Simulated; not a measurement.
# Zn (P6_3/mmc, 2 atoms in the cell): modes against uniaxial strain along c

Wanted: the shifts of the zone-centre modes of Zn (P6_3/mmc, 2 atoms in the cell) with strain.

Method: DFT PBEsol, scalar-relativistic, plane waves, PAW; PAW set soft_1.

The database entry behind the starting cell differs from later determinations by our own check (about 0.3 % long), so it need not match the best structure at ambient conditions.

## (1) The structure

It takes space group P6_3/mmc (No. 194, hexagonal). The conventional cell has a = 2.670 Å, b = 2.670 Å, c = 4.966 Å, α = 90.00°, β = 90.00°, γ = 120.00°. Nearest to Zn lie 12 Zn at 2.67 to 2.92 Å.

## (2) Bringing the structure to rest

The cell and atoms are relaxed, since residual forces and stress would shift the frequencies.

input.yaml

```yaml
crystal:
  lattice:
    - [2.67, 0.0, 0.0]
    - [-1.335, 2.3122878281, 0.0]
    - [0.0, 0.0, 4.966]
  atoms:
    - { symbol: Zn, position: [0.33333333, 0.66666667, 0.25] }
    - { symbol: Zn, position: [0.66666667, 0.33333333, 0.75] }
kpoints:
  mp_grid: { grid: [18, 18, 8] }
hamiltonian:
  xc: pbesol
  pseudopotentials: { kind: paw, paw: { folder: soft_1 }, xc_functional: pbe }
scf:
  occupations: { method: gaussian, width: 0.1 }
output:
  forces: true
  stress: true
  eigenvalues: true
  write_density: true
  write_potential: true
  elf: true
  volumetric_format: npy
relax:
  adjacent_minimum: "off"
  f_tol: 0.005
  max_steps: 80
  cell: { stress_tol: 0.05 }
```

Launch:

```sh
dft run input.yaml --threads 4 --pin off --max-ram 10240MiB --backend cpu --events-out ev --progress --plain --runs-dir out
```

Numbers of over 12 decimals in the logs are rounded to 6 here.

Output:

```text
Engine: dft, aarch64-unknown-linux-gnu
Pseudopotentials: kind: paw
Pseudopotential: Zn, paw, valence charge 12, recommended cutoff 420 eV (normal), soft_1/Zn.paw
Functional definition: PBEsol
  exchange = pbesol_x
  correlation = pbesol_c
Crystal: 2 atoms, lattice volume = 30.659 Å³
Basis set: ecut = 420 eV, 623 PW (Γ), exchange–correlation on 36×36×72 points (8 copies of the dense FFT grid, shifted against one another)
Bands: 16, of which v1, the nominal top of the filled ones, is band 12 counted from 1 (11 counted from 0)
Symmetry: 24 space group operations
Space group: P63/mmc (ITA 194), of the structure as read, at distance tolerance 3.1e-5 Å
k-points: 185 of 2592
Non-local potential: Zn, projectors of the file, l = 0: 2, l = 1: 2, l = 2: 3, l = 3: 1
PAW form: soft (Blöchl's): semilocal exchange-correlation on the pseudo side does not see the compensation charge
PAW frozen core: Zn, regenerated for the run's functional, and the local potential with it (the file was generated under x = pbe(κ = 0.804, μ = 0.219515), c = pbe(β = 0.066725))
PAW one-centre angular grid: Zn, 590 points (default); XC on 64 Gauss nodes
Initial density: superposition of atomic densities (chi_scale 0.1, normalization cell)
Initial wavefunctions: pseudopotential atomic-orbital guess
Functional: x = pbesol(κ = 0.804, μ = 0.123457), c = pbesol(β = 0.046)
SCF iter   1: F=—  HF=-6562.035072 eV  |F-HF|=—  |Δ(HF+E_count)|=         —  Δρ=6.05e-2  dr2=8.84e-1  ethr=3.10e-3  ⟨swp⟩=6.0  Hψ=17402  notcnv=0
preconditioner: auto → none  [metal: Δε(μ)=0.059 eV  Ē_g=12.253 eV  σ=0.100 eV  W_gap=0.30  n_scr=4 (ndim 8)  ℏωp=32.9 eV  f_vac=0.000  D(μ)=0.52/eV (n_scr^D=2)  sad-step TF]
SCF iter   2: F=—  HF=-6561.819287 eV  |F-HF|=—  |Δ(HF+E_count)|=   2.16e-1  Δρ=2.30e-2  dr2=8.19e-2  ethr=3.10e-3  ⟨swp⟩=2.0  Hψ=7264  notcnv=0  defer=6
SCF iter   3: F=—  HF=-6561.772332 eV  |F-HF|=—  |Δ(HF+E_count)|=   4.70e-2  Δρ=1.01e-2  dr2=2.34e-2  ethr=3.41e-4  ⟨swp⟩=2.0  Hψ=7108  notcnv=0  defer=6
SCF iter   4: F=—  HF=-6561.769985 eV  |F-HF|=—  |Δ(HF+E_count)|=   2.35e-3  Δρ=4.85e-3  dr2=2.17e-3  ethr=9.75e-5  ⟨swp⟩=2.2  Hψ=5212  notcnv=0  defer=6
SCF iter   5: F=—  HF=-6561.770758 eV  |F-HF|=—  |Δ(HF+E_count)|=   7.74e-4  Δρ=6.19e-4  dr2=3.92e-5  ethr=9.06e-6  ⟨swp⟩=2.0  Hψ=5066  notcnv=0  defer=6
SCF iter   6: F=—  HF=-6561.770766 eV  |F-HF|=—  |Δ(HF+E_count)|=   7.21e-6  Δρ=6.92e-5  dr2=5.37e-7  ethr=1.63e-7  ⟨swp⟩=2.0  Hψ=5147  notcnv=0  defer=6
SCF iter   7: F=-6561.770766 eV  HF=-6561.770766 eV  |F-HF|=5.88e-10  |Δ(HF+E_count)|=   6.89e-8  Δρ=3.57e-6  dr2=1.57e-9  ethr=4.17e-10  ⟨swp⟩=10.3  Hψ=23051  notcnv=0
SCF 1 converged in 7 iterations: F = -6561.770766 eV  dr2 = 1.57e-9
  greatest PAW one-centre occupation: 0.981 electrons in one spin orbital (limit 2), on the Zn atom at site 1 (counted from 0), in its partial waves of l = 2
relax step   1: F+E_penalty+E_count = -6561.77076573 eV  Δ(F+E_penalty+E_count) = +0.000e0 eV  max|allowed force component| = 6.014e-17 eV/Å  Δτ_max = 0.0000 Å  P = -5.843 GPa  Ω = 30.659 Å³  (7 SCF iters, dr2 threshold 1.00e-7 eV, accepted)
Crystal: 2 atoms, lattice volume = 28.777 Å³
Basis set: ecut = 420 eV, 563 PW (Γ), exchange–correlation on 36×36×72 points (8 copies of the dense FFT grid, shifted against one another)
Initial density: handed on by an earlier stage of this run
Initial wavefunctions: those handed on with the density
iter 1 solved again at ethr=3.45e-5 eV; its pass at ethr=3.10e-3 eV (dr2=8.29e-3 eV) is discarded
SCF iter   1: F=—  HF=-6561.817489 eV  |F-HF|=—  |Δ(HF+E_count)|=         —  Δρ=6.76e-3  dr2=8.72e-3  ethr=3.45e-5  ⟨swp⟩=1.1  Hψ=19506  notcnv=0
preconditioner: auto → none  [metal: Δε(μ)=0.027 eV  Ē_g=13.352 eV  σ=0.100 eV  W_gap=0.15  n_scr=4 (ndim 8)  ℏωp=33.9 eV  f_vac=0.000  D(μ)=0.48/eV (n_scr^D=2)]
SCF iter   2: F=—  HF=-6561.815924 eV  |F-HF|=—  |Δ(HF+E_count)|=   1.57e-3  Δρ=4.41e-3  dr2=2.26e-3  ethr=3.45e-5  ⟨swp⟩=2.0  Hψ=5816  notcnv=0
SCF iter   3: F=—  HF=-6561.814830 eV  |F-HF|=—  |Δ(HF+E_count)|=   1.09e-3  Δρ=6.90e-4  dr2=8.86e-5  ethr=9.43e-6  ⟨swp⟩=2.0  Hψ=5412  notcnv=0
SCF iter   4: F=—  HF=-6561.814868 eV  |F-HF|=—  |Δ(HF+E_count)|=   3.80e-5  Δρ=2.76e-4  dr2=7.60e-6  ethr=3.69e-7  ⟨swp⟩=2.0  Hψ=5745  notcnv=0
SCF iter   5: F=-6561.814873 eV  HF=-6561.814873 eV  |F-HF|=1.51e-7  |Δ(HF+E_count)|=   5.10e-6  Δρ=3.15e-5  dr2=1.23e-7  ethr=8.33e-10  ⟨swp⟩=8.1  Hψ=25209  notcnv=0
SCF 2 converged in 5 iterations: F = -6561.814873 eV  dr2 = 1.23e-7
relax step   2: F+E_penalty+E_count = -6561.81487285 eV  Δ(F+E_penalty+E_count) = -4.411e-2 eV  max|allowed force component| = 8.327e-17 eV/Å  Δτ_max = 0.0000 Å  P = -1.441 GPa  Ω = 28.777 Å³  energy of the carried Pulay correction = +1.327e-3 eV  (5 SCF iters, dr2 threshold 2.00e-7 eV, accepted)
Crystal: 2 atoms, lattice volume = 28.257 Å³
iter 1 solved again at ethr=3.26e-6 eV; its pass at ethr=3.10e-3 eV (dr2=7.84e-4 eV) is discarded
SCF iter   1: F=—  HF=-6561.817662 eV  |F-HF|=—  |Δ(HF+E_count)|=         —  Δρ=2.12e-3  dr2=8.33e-4  ethr=3.26e-6  ⟨swp⟩=1.4  Hψ=19008  notcnv=0
preconditioner: auto → none  [metal: Δε(μ)=0.030 eV  Ē_g=13.544 eV  σ=0.100 eV  W_gap=0.17  n_scr=4 (ndim 8)  ℏωp=34.2 eV  f_vac=0.000  D(μ)=0.48/eV (n_scr^D=2)]
SCF iter   2: F=—  HF=-6561.817513 eV  |F-HF|=—  |Δ(HF+E_count)|=   1.49e-4  Δρ=1.33e-3  dr2=2.03e-4  ethr=3.26e-6  ⟨swp⟩=2.0  Hψ=5152  notcnv=0
SCF iter   3: F=—  HF=-6561.817415 eV  |F-HF|=—  |Δ(HF+E_count)|=   9.80e-5  Δρ=2.21e-4  dr2=9.49e-6  ethr=8.46e-7  ⟨swp⟩=2.0  Hψ=4890  notcnv=0
SCF iter   4: F=—  HF=-6561.817421 eV  |F-HF|=—  |Δ(HF+E_count)|=   6.20e-6  Δρ=9.26e-5  dr2=8.38e-7  ethr=3.95e-8  ⟨swp⟩=2.0  Hψ=5090  notcnv=0
SCF iter   5: F=-6561.817422 eV  HF=-6561.817422 eV  |F-HF|=2.33e-9  |Δ(HF+E_count)|=   5.97e-7  Δρ=7.89e-6  dr2=7.09e-9  ethr=8.33e-10  ⟨swp⟩=9.9  Hψ=24661  notcnv=0
SCF 3 converged in 5 iterations: F = -6561.817422 eV  dr2 = 7.09e-9
  greatest PAW one-centre occupation: 0.980 electrons in one spin orbital (limit 2), on the Zn atom at site 1 (counted from 0), in its partial waves of l = 2
relax step   3: F+E_penalty+E_count = -6561.81742178 eV  Δ(F+E_penalty+E_count) = -2.549e-3 eV  max|allowed force component| = 2.776e-16 eV/Å  Δτ_max = 0.0000 Å  P = +0.224 GPa  Ω = 28.257 Å³  energy of the carried Pulay correction = +1.722e-3 eV  (5 SCF iters, dr2 threshold 2.00e-7 eV, accepted)
[...]
relax step   4: F+E_penalty+E_count = -6561.81762051 eV  Δ(F+E_penalty+E_count) = -1.987e-4 eV  max|allowed force component| = 6.476e-17 eV/Å  Δτ_max = 0.0000 Å  P = +0.018 GPa  Ω = 28.341 Å³  energy of the carried Pulay correction = +1.660e-3 eV  (4 SCF iters, dr2 threshold 2.00e-7 eV, accepted)
[...]
relax step   5: F+E_penalty+E_count = -6561.81803079 eV  Δ(F+E_penalty+E_count) = -4.103e-4 eV  max|allowed force component| = 4.811e-16 eV/Å  Δτ_max = 0.0000 Å  P = +0.044 GPa  Ω = 28.460 Å³  energy of the carried Pulay correction = +1.579e-3 eV  (4 SCF iters, dr2 threshold 2.00e-7 eV, accepted)
[...]
relax step   6: F+E_penalty+E_count = -6561.81802597 eV  Δ(F+E_penalty+E_count) = +4.816e-6 eV  max|allowed force component| = 2.405e-16 eV/Å  Δτ_max = 0.0000 Å  P = +0.020 GPa  Ω = 28.496 Å³  energy of the carried Pulay correction = +1.554e-3 eV  (4 SCF iters, dr2 threshold 2.04e-8 eV, accepted)
Initial wavefunctions: pseudopotential atomic-orbital guess (no wavefunctions were taken with the density)
iter 1 solved again at ethr=1.07e-7 eV; its pass at ethr=3.10e-3 eV (dr2=2.57e-5 eV) is discarded
SCF iter   1: F=—  HF=-6561.816450 eV  |F-HF|=—  |Δ(HF+E_count)|=         —  Δρ=2.69e-4  dr2=7.27e-6  ethr=1.07e-7  ⟨swp⟩=3.0  Hψ=25645  notcnv=0
preconditioner: auto → none  [metal: Δε(μ)=0.056 eV  Ē_g=13.533 eV  σ=0.100 eV  W_gap=0.31  n_scr=4 (ndim 8)  ℏωp=34.1 eV  f_vac=0.000  D(μ)=0.45/eV (n_scr^D=2)]
SCF iter   2: F=—  HF=-6561.816449 eV  |F-HF|=—  |Δ(HF+E_count)|=   1.22e-6  Δρ=3.33e-4  dr2=1.37e-5  ethr=3.03e-8  ⟨swp⟩=2.0  Hψ=5148  notcnv=0
SCF iter   3: F=—  HF=-6561.816454 eV  |F-HF|=—  |Δ(HF+E_count)|=   4.89e-6  Δρ=2.81e-4  dr2=1.18e-5  ethr=3.03e-8  ⟨swp⟩=2.0  Hψ=5185  notcnv=0
SCF iter   4: F=—  HF=-6561.816448 eV  |F-HF|=—  |Δ(HF+E_count)|=   5.97e-6  Δρ=8.20e-6  dr2=7.66e-9  ethr=3.03e-8  ⟨swp⟩=2.0  Hψ=5094  notcnv=0
SCF iter   5: F=—  HF=-6561.816448 eV  |F-HF|=—  |Δ(HF+E_count)|=   8.00e-8  Δρ=1.32e-6  dr2=1.67e-10  ethr=3.19e-11  ⟨swp⟩=2.7  Hψ=5199  notcnv=0
SCF iter   6: F=-6561.816448 eV  HF=-6561.816448 eV  |F-HF|=1.82e-12  |Δ(HF+E_count)|=  1.82e-12  Δρ=3.34e-8  dr2=1.05e-13  ethr=1.00e-12  ⟨swp⟩=6.3  Hψ=14830  notcnv=0
SCF 7 converged in 6 iterations: F = -6561.816448 eV  dr2 = 1.05e-13
relax step   7: F+E_penalty+E_count = -6561.81644763 eV  Δ(F+E_penalty+E_count) = +1.578e-3 eV  max|allowed force component| = 2.868e-16 eV/Å  Δτ_max = 0.0000 Å  P = +0.014 GPa  Ω = 28.496 Å³  stress off target by 2.13e-2 GPa  SCF on the basis re-selected at this cell (its energy is not comparable with the rows above)  (6 SCF iters)
basis re-selected at this cell: Δ(F+E_penalty+E_count) = +1.578e-3 eV, ΔP = -0.006 GPa vs the last step (what re-selecting the basis moved, of the pressure what is left beyond the Pulay correction that the steps carried, after the strain that the cell walked since its last selection, with what the two solves' SCF thresholds leave and, on support functions, any second-order correction that the steps lacked; it is no m [...]
SCF converged after 6 iterations
Free energy (F): -6561.816448 eV
Harris-Foulkes:  -6561.816448 eV  (|F-HF|=1.82e-12)
Internal energy: -6561.814195 eV  (E = F + TS)
E sigma→0 (E₀):  -6561.815321 eV
Entropy (-TS):   -0.002252 eV (-1.126 meV/atom)
Fermi energy:    11.937124 eV
--- Per-component energies (eV) ---
  E_band       = 112.071389
  E_kinetic    = 296.905041
  E_local      = -3438.932180  (includes V_loc(G=0)·N_el)
  E_nonlocal   = 1634.940269
  E_hartree    = 1277.944919
  E_xc         = -157.046936
  E_vxc        = -104.726327  (∫ρ·V_xc dr)
  E_paw        = -3715.477972  (= ΣΔE_a)
  E_vpaw       = -832.004750  (= ΣTr[D̂ρ^β])
  E_aug_tail   = -0.000506  (compensation charges beyond the density's cutoff)
  E_ewald      = -2461.741541
  E_core_change = 1.594712  (= ΣΔE_core)
  E_smearing   = -0.002252  (= −TS)
  E_closure    = -0.000000  (closes the sum)
  Σ components = -6561.816448   (vs F -6561.816448, Δ=0.00e0)
--- Forces (eV/Å), atoms counted from 1 ---
  atom   1  Zn     0.00000000    -0.00000000    -0.00000000
  atom   2  Zn    -0.00000000     0.00000000     0.00000000
  max |Σ_I F_I| component: 1.85e-17 eV/Å
--- Stress (GPa, compression-positive) ---
        0.021266       0.000000       0.000000
        0.000000       0.021266       0.000000
        0.000000       0.000000      -0.000564
  P = ⅓ Tr σ = 0.0140 GPa (0.140 kbar)
--- Band table (eV; the first three rows and the last of 185) ---
  k-point 0: bands = [... 8 lower, 4.4596, 4.6762, 4.6762, 7.7468, 8.6396, 25.2934, 29.0586, 30.3892]
  k-point 1: bands = [... 8 lower, 4.4707, 4.6702, 4.6702, 6.6197, 9.9828, 23.7178, 30.4870, 30.4870]
  k-point 2: bands = [... 8 lower, 4.5006, 4.6522, 4.6522, 5.3916, 11.8781, 21.1945, 30.7731, 30.7731]
  k-point 184: bands = [... 8 lower, 4.6574, 4.6574, 12.8349, 12.8349, 13.6987, 13.6987, 14.3345, 14.3345]
--- Relaxed structure (6 steps of the walk, 6 accepted, 1 SCFs on fresh bases) ---
  F+E_penalty+E_count = -6561.81644763 eV   max|allowed force component| = 2.868e-16 eV/Å   (the final SCF, on the basis selected at the relaxed cell)
  cell:  # Å, volume = 28.4957 Å³
    - [2.591677, 0, 0]
    - [-1.295838, 2.244458, 0]
    - [0, 0, 4.898763]
  atoms:
    - { symbol: Zn, position: [0.333333, 0.666667, 0.25] }
    - { symbol: Zn, position: [0.666667, 0.333333, 0.75] }
```

Wall time 8.4 s (4 threads of Arm Neoverse V2, shared host); peak memory 0.39 GiB.

Step by step:

| step | energy less that of the first step (eV) | largest force component (eV/Å) | pressure (GPa) | volume (Å³) |
| --- | --- | --- | --- | --- |
| 1 | 0.0000 | 0.0000 | -5.84 | 30.66 |
| 2 | -0.0441 | 0.0000 | -1.44 | 28.78 |
| 3 | -0.0467 | 0.0000 | 0.22 | 28.26 |
| 4 | -0.0469 | 0.0000 | 0.02 | 28.34 |
| 5 | -0.0473 | 0.0000 | 0.04 | 28.46 |
| 6 | -0.0473 | 0.0000 | 0.02 | 28.50 |
| 7* | -0.0457 | 0.0000 | 0.01 | 28.50 |

Relaxation steps marked * repeat the geometry before them on a plane-wave basis chosen anew for their cell, so energy and pressure can jump there.

The run keeps the 24 symmetry operations that it works with, so distortions that break them were not tested.

| conventional cell, symmetrised | before | after | change |
| --- | --- | --- | --- |
| a (Å) | 2.670 | 2.592 | -2.9 % |
| b (Å) | 2.670 | 2.592 | -2.9 % |
| c (Å) | 4.966 | 4.899 | -1.4 % |
| volume (Å³/atom) | 15.33 | 14.25 | -7.1 % |

Final coordinates:

```xyz
2
Lattice="2.5917 0.0000 0.0000 -1.2958 2.2445 0.0000 0.0000 0.0000 4.8988" Properties=species:S:1:pos:R:3 pbc="T T T"
Zn    0.0000    1.4963    1.2247
Zn    1.2958    0.7482    3.6741
```

This step gave:

```
pressure          : 0.01399 GPa
volume per atom   : 14.25 Å³
gap on the k-mesh : 0 eV
```

ELF in the ac plane at fractional y = 0.333, with atoms of Zn within 0.2 Å of it. It is the smooth field of the valence electrons, not physical close to the nuclei.

Values, 24 rows by 13 columns, each cell a mean:
```
0.24 0.25 0.26 0.26 0.24 0.21 0.19 0.18 0.17 0.17 0.18 0.18 0.20
0.22 0.27 0.30 0.28 0.23 0.19 0.18 0.17 0.16 0.16 0.17 0.18 0.18
0.20 0.27 0.33 0.29 0.22 0.19 0.16 0.11 0.08 0.08 0.10 0.14 0.18
0.19 0.25 0.33 0.28 0.21 0.17 0.10 0.04 0.01 0.01 0.02 0.07 0.15
0.19 0.24 0.32 0.28 0.20 0.14 0.05 0.01 0.00 0.00 0.00 0.03 0.11
0.18 0.24 0.32 0.27 0.20 0.13 0.04 0.00 0.00 0.00 0.00 0.02 0.10
0.19 0.24 0.32 0.28 0.20 0.14 0.05 0.01 0.00 0.00 0.00 0.03 0.11
0.19 0.25 0.33 0.28 0.21 0.17 0.10 0.04 0.02 0.01 0.03 0.07 0.15
0.20 0.26 0.33 0.29 0.22 0.18 0.15 0.11 0.08 0.07 0.10 0.14 0.18
0.22 0.27 0.30 0.28 0.23 0.19 0.18 0.17 0.15 0.15 0.16 0.17 0.19
0.23 0.25 0.26 0.26 0.24 0.21 0.19 0.18 0.18 0.18 0.18 0.19 0.20
0.24 0.24 0.23 0.23 0.24 0.24 0.23 0.22 0.21 0.21 0.21 0.22 0.24
0.23 0.22 0.21 0.21 0.23 0.25 0.27 0.28 0.28 0.28 0.28 0.27 0.26
0.22 0.20 0.19 0.20 0.21 0.24 0.29 0.32 0.34 0.35 0.34 0.30 0.26
0.20 0.19 0.18 0.19 0.20 0.23 0.28 0.35 0.39 0.40 0.37 0.31 0.24
0.19 0.18 0.17 0.17 0.19 0.21 0.27 0.35 0.42 0.44 0.39 0.29 0.22
0.19 0.16 0.15 0.15 0.17 0.20 0.26 0.35 0.43 0.45 0.39 0.28 0.22
0.18 0.15 0.14 0.14 0.17 0.20 0.25 0.34 0.43 0.45 0.38 0.27 0.21
0.19 0.16 0.15 0.15 0.17 0.20 0.26 0.35 0.43 0.45 0.39 0.28 0.22
0.19 0.18 0.17 0.17 0.19 0.21 0.27 0.35 0.42 0.44 0.39 0.29 0.22
0.20 0.19 0.18 0.19 0.20 0.23 0.28 0.35 0.40 0.40 0.38 0.31 0.24
0.22 0.20 0.19 0.19 0.21 0.24 0.29 0.33 0.35 0.35 0.34 0.31 0.26
0.23 0.22 0.21 0.21 0.23 0.25 0.27 0.28 0.28 0.28 0.28 0.28 0.26
0.24 0.23 0.23 0.23 0.24 0.24 0.23 0.22 0.21 0.21 0.21 0.23 0.24
```
Columns run along a (2.6 Å), rows up along c (4.9 Å). Atoms in or near the plane, at fractional coordinates: Zn at (0.67, 0.75).

Electrostatic potential energy in the ac plane at fractional y = 0.333, with atoms of Zn within 0.2 Å of it. With pseudopotentials it is smooth inside the atoms' cores, unlike the true potential.

Values in eV, 24 rows by 13 columns, each cell a mean:
```
 12  13  13  13  12  11  10   9   7   7   8  10  11
 11  12  13  12  11   9   4  -4  -9 -10  -6   1   8
  8  11  12  11  10   2 -10 -22 -29 -30 -25 -15  -1
  3  10  11  11   6  -8 -25 -39 -47 -48 -43 -30 -13
 -3   9  10  10   2 -16 -35 -51 -55 -55 -55 -41 -22
 -5   8  10  10   0 -18 -38 -55 -55 -55 -55 -45 -25
 -3   9  10  10   2 -16 -35 -52 -55 -55 -53 -41 -22
  2  10  11  11   6  -8 -25 -39 -49 -50 -43 -30 -14
  8  11  12  11  10   2 -11 -22 -29 -31 -25 -15  -2
 11  12  13  12  11   9   3  -5 -10 -10  -7   0   7
 12  13  13  13  12  11  10   8   6   5   7   9  11
 12  13  13  13  12  12  12  11  11  11  11  12  12
 12  12  12  12  12  12  12  12  12  12  12  12  12
 11  10   9   9  10  11  12  13  13  13  13  12  12
  8   5   3   4   6   9  11  12  13  13  12  12  11
  3  -3  -6  -5   0   6  10  11  12  12  12  11   9
 -3 -10 -14 -12  -6   2   8  11  12  12  11  10   6
 -5 -13 -17 -15  -9   0   7  11  12  12  11  10   5
 -3 -11 -14 -12  -6   2   8  11  12  12  11  10   6
  2  -4  -7  -5  -1   5  10  11  12  12  12  11   8
  8   5   3   3   6   9  11  12  13  13  12  12  10
 11  10   9   9  10  11  12  13  13  13  13  12  12
 12  12  12  12  12  12  12  13  13  13  13  13  12
 13  13  13  13  13  12  12  11  11  11  11  12  12
```
Columns run along a (2.6 Å; values clipped at the 3rd and 97th percentile), rows up along c (4.9 Å). Atoms in or near the plane, at fractional coordinates: Zn at (0.67, 0.75).

Valence density in the ac plane at fractional y = 0.333, with atoms of Zn within 0.2 Å of it. It is the smooth field of the valence electrons, not physical close to the nuclei.

Values in e/Å³, 24 rows by 13 columns, each cell a mean:
```
 0  0  0  0  0  0  0  0  0  0  0  0  0
 0  0  0  0  0  0  0  0  1  1  1  0  0
 0  0  0  0  0  0  1  1  2  2  1  1  0
 0  0  0  0  0  1  1  4  7  8  5  2  1
 1  0  0  0  0  1  2  9 22 25 13  4  1
 1  0  0  0  0  1  3 13 33 37 19  5  1
 1  0  0  0  0  1  3 10 23 26 13  4  1
 0  0  0  0  0  1  1  4  8  9  5  2  1
 0  0  0  0  0  0  1  1  2  2  1  1  0
 0  0  0  0  0  0  0  1  1  1  1  0  0
 0  0  0  0  0  0  0  0  0  0  0  0  0
 0  0  0  0  0  0  0  0  0  0  0  0  0
 0  0  0  0  0  0  0  0  0  0  0  0  0
 0  0  0  0  0  0  0  0  0  0  0  0  0
 0  0  0  0  0  0  0  0  0  0  0  0  0
 0  1  1  1  0  0  0  0  0  0  0  0  0
 1  1  1  1  1  0  0  0  0  0  0  0  0
 1  1  1  1  1  0  0  0  0  0  0  0  0
 1  1  1  1  1  0  0  0  0  0  0  0  0
 0  1  1  1  0  0  0  0  0  0  0  0  0
 0  0  0  0  0  0  0  0  0  0  0  0  0
 0  0  0  0  0  0  0  0  0  0  0  0  0
 0  0  0  0  0  0  0  0  0  0  0  0  0
 0  0  0  0  0  0  0  0  0  0  0  0  0
```
Columns run along a (2.6 Å), rows up along c (4.9 Å). Atoms in or near the plane, at fractional coordinates: Zn at (0.67, 0.75).

In this step the volume went from 15.33 to 14.25 Å³/atom.

[end of part 1 of 2]

[Logs are printed without paths, hosts, clocks, repeated set-up lines and the standing remarks that a program may print on its own settings, such as how far it seeks lower states.]

[Hosts, paths, dates, database ids (printed as entryN), source tags and the programs' standing remarks are cut or masked in the printed files.]
